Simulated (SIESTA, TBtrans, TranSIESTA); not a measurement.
# Transport through K chain with one C atom in line, part 5 of 5

Wanted: T(E) and the current-voltage curve of K chain with one C atom in line. The current runs along the third cell vector; the first and last atoms are layers of the leads.

SIESTA 5.4.2, TranSIESTA 5.4.2 and TBtrans 5.4.2; LDA, numerical atomic orbitals (DZP), PseudoDojo norm-conserving files converted to PSML; Green functions with half-infinite leads (the session's first sound run).

So far, transmission at the Fermi level: step 4 (transmission at zero bias) 0.808; step 6 (bias 0.1 V) 0.820; step 8 (bias 0.2 V) 0.842; step 10 (bias 0.4 V) 0.869; step 13 (bias 0.7 V) 0.744.

## Step 17: The junction at zero bias, case energy shift 0.1 Ry

This step: LDA, numerical atomic orbitals (DZP), PseudoDojo norm-conserving files converted to PSML; open system by non-equilibrium Green functions (TranSIESTA 5.4.2).

System of this step: K chain with one C atom in line. The cell holds 9 atoms: 8 K and 1 C. Cell: a = 9.000 Å, b = 9.000 Å, c = 33.769 Å, α = 90.0°, β = 90.0°, γ = 90.0°. Regions: left electrode layer, 2 atoms (2 K); scattering region, 5 atoms (4 K and 1 C); right electrode layer, 2 atoms (2 K). Vacuum lies along a and b. The structure's axis is c.

Changed here: energy shift 0.1 Ry. The electrode was run again at this level first.

Contents of DEV.fdf:

```
SystemLabel DEV
NumberOfAtoms 9
NumberOfSpecies 2
%block ChemicalSpeciesLabel
  1 19 K
  2 6 C
%endblock ChemicalSpeciesLabel
LatticeConstant 1.0 Ang
%block LatticeVectors
  9.000000 0.000000 0.000000
  0.000000 9.000000 0.000000
  0.000000 0.000000 33.768600
%endblock LatticeVectors
AtomicCoordinatesFormat Ang
%block AtomicCoordinatesAndAtomicSpecies
  4.500000 4.500000 2.050000 1
  4.500000 4.500000 6.150000 1
  4.500000 4.500000 10.250000 1
  4.500000 4.500000 14.350000 1
  4.500000 4.500000 16.884300 2
  4.500000 4.500000 19.418600 1
  4.500000 4.500000 23.518600 1
  4.500000 4.500000 27.618600 1
  4.500000 4.500000 31.718600 1
%endblock AtomicCoordinatesAndAtomicSpecies
XC.Functional LDA
XC.Authors PW92
PAO.BasisSize DZP
PAO.EnergyShift 0.1 Ry
PAO.SplitNorm 0.15
Mesh.Cutoff 300 Ry
ElectronicTemperature 300 K
Spin non-polarized
MaxSCFIterations 50
SCF.MustConverge true
SCF.DM.Tolerance 0.002
SCF.H.Tolerance 0.03 eV
TS.SCF.DM.Tolerance 0.0001
TS.SCF.H.Tolerance 2.205e-04 Ry
SCF.Mixer.Method Pulay
SCF.Mixer.Weight 0.1
SCF.Mixer.History 10
WriteMullikenPop 1
%block kgrid.MonkhorstPack
  1 0 0 0.0
  0 1 0 0.0
  0 0 5 0.0
%endblock kgrid.MonkhorstPack
%block TS.Elecs
  Left
  Right
%endblock TS.Elecs
%block TS.Elec.Left
  HS ELEC.TSHS
  chemical-potential Left
  semi-inf-direction -A3
  electrode-position 1
  bulk true
  Eta 0.0001 eV
  Out-of-core true
  tbt.Out-of-core false
%endblock TS.Elec.Left
%block TS.Elec.Right
  HS ELEC.TSHS
  chemical-potential Right
  semi-inf-direction +A3
  electrode-position end -1
  bulk true
  Eta 0.0001 eV
  Out-of-core true
  tbt.Out-of-core false
%endblock TS.Elec.Right
%block TS.ChemPots
  Left
  Right
%endblock TS.ChemPots
%block TS.ChemPot.Left
  mu V/2
  contour.eq
    begin
      C-Left
      T-Left
    end
%endblock TS.ChemPot.Left
%block TS.Contour.C-Left
  part circle
  from -50.0 eV + V/2 to -10 kT + V/2
  points 25
  method g-legendre
%endblock TS.Contour.C-Left
%block TS.Contour.T-Left
  part tail
  from prev to inf
  points 10
  method g-fermi
%endblock TS.Contour.T-Left
%block TS.ChemPot.Right
  mu -V/2
  contour.eq
    begin
      C-Right
      T-Right
    end
%endblock TS.ChemPot.Right
%block TS.Contour.C-Right
  part circle
  from -50.0 eV - V/2 to -10 kT - V/2
  points 25
  method g-legendre
%endblock TS.Contour.C-Right
%block TS.Contour.T-Right
  part tail
  from prev to inf
  points 10
  method g-fermi
%endblock TS.Contour.T-Right
TS.Elecs.Neglect.Principal true
TS.Contours.Eq.Pole 2.5 eV
%block TS.Contours.nEq
  neq
%endblock TS.Contours.nEq
%block TS.Contour.nEq.neq
  part line
  from -|V|/2 - 5 kT to |V|/2 + 5 kT
  delta 0.02 eV
  method mid-rule
%endblock TS.Contour.nEq.neq
SaveElectrostaticPotential true
DM.UseSaveDM true
SolutionMethod transiesta
TS.Voltage 0 eV
TS.SCF.dQ.Converge false
TS.Contours.nEq.Eta 0.005 eV
```

The run is started by

```console
> OMP_NUM_THREADS=1 mpirun -n 2 siesta DEV.fdf > main.v0.scf0.out
```

The log of the run:

```text
[set-up: chosen lines alone; mixer, timer, moment and ruler lines and repeats of a warning are left out throughout]
                           *  WELCOME TO SIESTA  *
reinit: Reading from file DEV.fdf
reinit: System Label: DEV
Semicore shell(s) with  8 electrons included in the valence for K
# WARNING: This information might be incomplete!
siesta: System type = chain
initatomlists: Number of atoms, orbitals, and projectors:      9    85   152
redata: Spin configuration                          = none
redata: Mesh Cutoff                                 =   300.0000 Ry
redata: Max. number of SCF Iter                     =       50
Total number of electrons:    76.000000
siesta: k-grid: Number of k-points = 3
ts: Voltage                                         =    0.0000 Volts
ts: Electronic temperature                          =  300.000000 K
ts: Solution method                                 =    BTD
ts:           >> Electrodes <<
ts: >> Left
ts:   Semi-infinite direction for electrode         = negative wrt. E3
ts:   Chemical shift                                =    0.000000 eV
ts:   Electronic temperature                        =  300.000000 K
ts:   Bulk H, S in electrode region                 =    T
ts: >> Right
ts:   Semi-infinite direction for electrode         = positive wrt. E3
ts:   Chemical shift                                =    0.000000 eV
ts:   Electronic temperature                        =  300.000000 K
ts:   Bulk H, S in electrode region                 =    T
ts:            >> Residual contour <<
ts:    Number of poles                              =   16
ts:          >> Equilibrium contour <<
 Left principal cell is perfect!
 Right principal cell is perfect!
Attempting to read DM, EDM from TSDE file... Failed...
Attempting to read DM from file... Failed...
transiesta: Initialization run using siesta
InitMesh: MESH = 96 x 96 x 360 = 3317760
InitMesh: Mesh cutoff (required, used) =   300.000   314.109 Ry
[...]
iscf     Eharris(eV)        E_KS(eV)     FreeEng(eV)     dDmax    Ef(eV) dHmax(eV)
   scf:    1    -6602.309920    -6582.175157    -6582.258890  0.666805  0.491682 10.581280
   scf:    2    -6536.188871    -6572.806208    -6572.807275  1.011793  0.669270 33.455163
   scf:    3    -6578.252427    -6575.593196    -6575.596731  0.040307  0.549898 30.590165
   scf:    4    -6285.321411    -6511.508469    -6511.518597  2.228068 -0.595142 71.205845
   scf:    5    -6566.636837    -6542.506511    -6542.521931  0.372844 -0.717371 53.717882
   scf:    6    -6523.746119    -6534.053292    -6534.070328  0.222253 -1.029488 61.460658
   scf:    7    -6491.224819    -6582.080211    -6582.083381  2.116061 -0.346061 30.746972
   scf:    8    -6574.168482    -6594.241020    -6594.316741  1.004421 -0.714802 13.007804
   scf:    9    -6593.748279    -6593.997117    -6594.071580  0.008372 -0.730524 13.534663
   scf:   10    -6587.389762    -6590.943990    -6591.030222  0.126437 -0.860652 18.976291
   scf:   11    -6576.277564    -6593.632491    -6593.696692  0.841891 -0.598540 14.930619
   scf:   12    -6580.044246    -6594.036869    -6594.111946  0.720254 -0.779803 13.646262
   scf:   13    -6592.844251    -6596.854470    -6596.934489  0.502596 -0.692368  5.787986
   scf:   14    -6560.718258    -6583.195223    -6583.195568  0.514860 -0.658539 26.938610
   scf:   15    -6584.005953    -6583.602256    -6583.602588  0.010957 -0.653154 26.569809
   scf:   16    -6573.522707    -6593.813172    -6593.890879  0.981949 -0.773260 14.144305
   scf:   17    -6550.016399    -6575.782604    -6575.874799  0.506966 -0.956967 35.899626
   scf:   18    -6549.924005    -6563.562356    -6563.638674  0.225564 -0.955699 44.956679
   scf:   19    -6520.330174    -6584.880516    -6584.881132  1.714371 -0.542692 26.118840
   scf:   20    -6580.385335    -6582.686147    -6582.686650  0.063444 -0.551627 28.206202
   scf:   21    -6581.858525    -6595.555853    -6595.640148  0.913768 -0.510790  9.120284
   scf:   22    -6549.943403    -6584.599450    -6584.602798  0.909440 -0.390460 27.369428
   scf:   23    -6588.087358    -6586.383703    -6586.398804  0.029550 -0.490588 25.053714
   scf:   24    -6586.548018    -6586.466139    -6586.482344  0.004944 -0.492684 24.994267
[... further lines left out ...]
ts-q:    39.714    17.817     0.171    17.817     0.171 -0.142E+00
ts-scf:    4    -8258.144457    -8259.281456    -8259.281456  0.173412 -0.672800  3.176424
ts-q:    40.195    17.817     0.170    17.817     0.170  0.337E+00
ts-scf:    5    -8256.711365    -8258.974678    -8258.974678  0.246997 -0.672800  6.369038
ts-q:    39.851    17.817     0.170    17.817     0.170 -0.784E-02
ts-scf:    6    -8259.176693    -8259.512113    -8259.512113  0.174213 -0.672800  0.382159
ts-q:    39.712    17.817     0.170    17.817     0.170 -0.147E+00
ts-scf:    7    -8258.839775    -8259.287692    -8259.287692  0.069658 -0.672800  3.094490
ts-q:    39.878    17.817     0.170    17.817     0.170  0.195E-01
ts-scf:    8    -8259.613220    -8259.526577    -8259.526577  0.084126 -0.672800  0.159700
ts-q:    39.958    17.817     0.170    17.817     0.170  0.989E-01
ts-scf:    9    -8259.449556    -8259.511743    -8259.511743  0.040370 -0.672800  1.721613
ts-q:    39.886    17.817     0.170    17.817     0.170  0.274E-01
ts-scf:   10    -8259.501167    -8259.528822    -8259.528822  0.036158 -0.672800  0.320848
mix: Pulay -- inversion failed, > SVD [rank/size] 4 / 9
ts-q:    39.865    17.817     0.170    17.817     0.170  0.678E-02
ts-scf:   11    -8259.506236    -8259.521202    -8259.521202  0.010494 -0.672800  0.085307
ts-q:    39.870    17.817     0.170    17.817     0.170  0.114E-01
ts-scf:   12    -8259.526455    -8259.523424    -8259.523424  0.002365 -0.672800  0.006306
ts-q:    39.869    17.817     0.170    17.817     0.170  0.108E-01
ts-scf:   13    -8259.522668    -8259.523119    -8259.523119  0.000325 -0.672800  0.007759
ts-q:    39.870    17.817     0.170    17.817     0.170  0.110E-01
ts-scf:   14    -8259.523357    -8259.523216    -8259.523216  0.000119 -0.672800  0.003449
ts-q:    39.870    17.817     0.170    17.817     0.170  0.111E-01
ts-scf:   15    -8259.523370    -8259.523279    -8259.523279  0.000075 -0.672800  0.000683
SCF Convergence by DM+H criterion
max |DM_out - DM_in|         :     0.0000750112
max |H_out - H_in|      (eV) :     0.0006833648
     Q(TS) - Q(dev)          :     0.0111059165
SCF cycle converged after 15 iterations
[...]
siesta: E_KS(eV) =            -6597.4936
[...]
Max    0.047865    constrained
[...]
Max    0.047865    constrained
[...]
transiesta: Charge distribution, target =     76.00000
Total charge                  [Q]  :     76.01111
Device                        [D]  :     39.86978
Left                          [E1] :    17.81717
Left                 / device [C1] :     0.16971
Right                         [E2] :    17.81717
Right                / device [C2] :     0.16971
Other                         [O]  :      0.16757
Excess charge                [dQ]  :  1.11059E-02
[...]
siesta: Final energy (eV):
siesta:  Band Struct. =   -1272.514335
siesta:       Kinetic =    2497.577346
siesta:       Hartree =    3919.004236
siesta:         Edftu =       0.000000
siesta:       Eso     =       0.000000
siesta:    Ext. field =       0.000000
siesta:         Exch. =   -1269.063047
siesta:         Corr. =    -149.022107
siesta:     Bulk bias =       0.000000
siesta:   Exch.-corr. =   -1418.085154
siesta:  Ion-electron =  -10257.710842
siesta:       Ion-ion =   -1338.279181
siesta:       Ekinion =       0.000000
siesta: D3 dispersion =       0.000000
siesta:         Total =   -6597.493594
ts:         E-dN  =       0.000000
ts:     Band Stru =    -645.288875
ts:       Kinetic =    1305.107524
ts:      Ion-elec =  -10727.270705
ts:         Total =   -8259.523279
siesta:         Fermi =      -0.672800
siesta: Atomic forces (eV/Ang):
siesta:      1   -0.000000    0.000000   -0.024615
siesta:      2   -0.000000    0.000000    0.034056
siesta:      3    0.000000   -0.000000   -0.047865
siesta:      4    0.000000    0.000000   -0.028675
siesta:      5    0.000000   -0.000000    0.000000
siesta:      6    0.000000   -0.000000    0.028675
siesta:      7    0.000000    0.000000    0.047865
siesta:      8    0.000000   -0.000000   -0.034056
siesta:      9    0.000000   -0.000000    0.024614
siesta: ----------------------------------------
siesta:    Tot    0.000000    0.000000   -0.000000
[...]
WARNING: BASIS_ENTHALPY and BASIS_HARRIS_ENTHALPY files are deprecated. They will be removed in future releases.
[...]
Mulliken Atomic Populations:
Atom #   charge [q] valence [e]  Species
     1    -0.005243    9.005243  K
     2     0.019436    8.980564  K
     3    -0.051607    9.051607  K
     4    -0.136637    9.136637  K
     5     0.336993    3.663007  C
     6    -0.136637    9.136637  K
     7    -0.051607    9.051607  K
     8     0.019437    8.980563  K
     9    -0.005243    9.005243  K
--------------------
 Total    -0.011106
[...]
dhscf: Vacuum level (max, mean) =    0.019211   -0.114375 eV
[...]
Job completed
Job completed
```

The job ended after 50 s (2 MPI ranks of Arm Neoverse N1, shared host; peak memory 0.71 GiB).

The run finished; it serves as a test, and its numbers are not taken as the result.

Side by side:

```tsv
quantity	this run	sound run	difference
excess charge of the open region (e)	0.0111	-0.00614	0.0172
```

## Step 18: T(E) at 0 V, case energy shift 0.1 Ry

This step: LDA, numerical atomic orbitals (DZP), PseudoDojo norm-conserving files converted to PSML; open system by non-equilibrium Green functions (TBtrans 5.4.2).

Contents of TBT.fdf:

```
TS.Voltage 0 eV
%block TBT.k
  1 0 0 0.0
  0 1 0 0.0
  0 0 1 0.0
%endblock TBT.k
%block TBT.Contour.line
  from -2.0125 eV to 2.0125 eV
  delta 0.025 eV
  method mid-rule
%endblock TBT.Contour.line
TBT.T.Bulk true
TBT.DOS.Gf true
TBT.T.Eig 3
TBT.Elecs.Eta 0.0001 eV
TBT.DOS.A true
TBT.Current.Orb true
%include DEV.fdf
```

The run is started by

```console
> OMP_NUM_THREADS=1 mpirun -n 2 tbtrans TBT.fdf > main.v0.tbt0.out
```

The log of the run:

```text
[set-up: chosen lines alone; mixer, timer, moment and ruler lines and repeats of a warning are left out throughout]
                           *  WELCOME TO TBtrans  *
reinit: Reading from file TBT.fdf
reinit: System Label: DEV
tbt: Number of transport k-points = 1
tbt: Electronic temperature (reference)             =  300.0000 K
tbt: No applied bias
tbt:           >> Electrodes <<
tbt: >> Left
tbt:   Chemical shift                               =    0.000000 eV
tbt:   Electronic temperature                       =  300.000000 K
tbt:   Electrode self-energy imaginary Eta          =  0.1000E-03 eV
tbt: >> Right
tbt:   Chemical shift                               =    0.000000 eV
tbt:   Electronic temperature                       =  300.000000 K
tbt:   Electrode self-energy imaginary Eta          =  0.1000E-03 eV
ts:              >> TBtrans contour <<
 Left principal cell is perfect!
 Right principal cell is perfect!
Region (5): [A]-device
  [ 3 -- 7 ]
  [ 1 -- 2 ]
  [ 3 -- 4 ]
  [ 8 -- 9 ]
  [ 6 -- 7 ]
Region (3): [TRI] device region
tbt: [memory] sum of electrode and sparse: 126.176 kB
tbt: Estimated file size of DEV.TBT.nc: 0.993 MB
[...]
Currents (ensure entire Fermi function window):
Left -> Right, V [V] / I [A]:  0.00000     V /  0.00000     A
Left -> Right, V [V] / P [W]:  0.00000     V /  0.00000     W
```

It took 0.83 s on 2 MPI ranks; peak memory 0.21 GiB.

The run finished; it serves as a test, and its numbers are not taken as the result.

Side by side:

```tsv
quantity	this run	sound run	difference
transmission at the Fermi level	0.36641	0.80759	-0.441
open channels of the lead	0.99959	0.99957	2.7e-5
conductance (G₀)	0.36516	0.80675	-0.442
thermopower (μV/K)	2.9261	6.2150	-3.29
```

One result that differs is the conductance, 0.365 G₀ against 0.807 G₀.

## Step 19: What came out

| Item | Value |
| --- | --- |
| conductance, first run | 0.807 G₀ |
| current at 0.7 V, first run | 35.6 μA |

In words: The junction conducts 0.807 G0 at zero bias and carries 35.6 μA at 0.7 V. The junction passes 81 % of what the lead's channels allow. At 0.7 V the self-consistent current is 0.83 times what the zero-bias transmission gives. Under bias the potential overshoots the leads' levels inside the junction. The geometry stands as built, unrelaxed; at zero bias the first case bears forces up to 0.52 eV/Å on atoms away from the electrode layers. The leads are evenly spaced chains of single atoms, an idealisation: real ones can dimerise or buckle, and some carry moments. Of the session's 17 records, 2 are not shown: repeated electrode runs and relaxations, cycles of the same form as earlier ones, some side tests of settings, or summaries that rest on unsound runs.

[Logs are printed without paths, hosts, clocks, repeated set-up lines and the standing remarks that a program may print on its own settings, such as how far it seeks lower states.]

[Hosts, paths, dates, database ids (printed as entryN), source tags and the programs' standing remarks are cut or masked in the printed files.]

[The hand estimate by Mott's formula is printed only where it lies within 25 % of the full integral.]
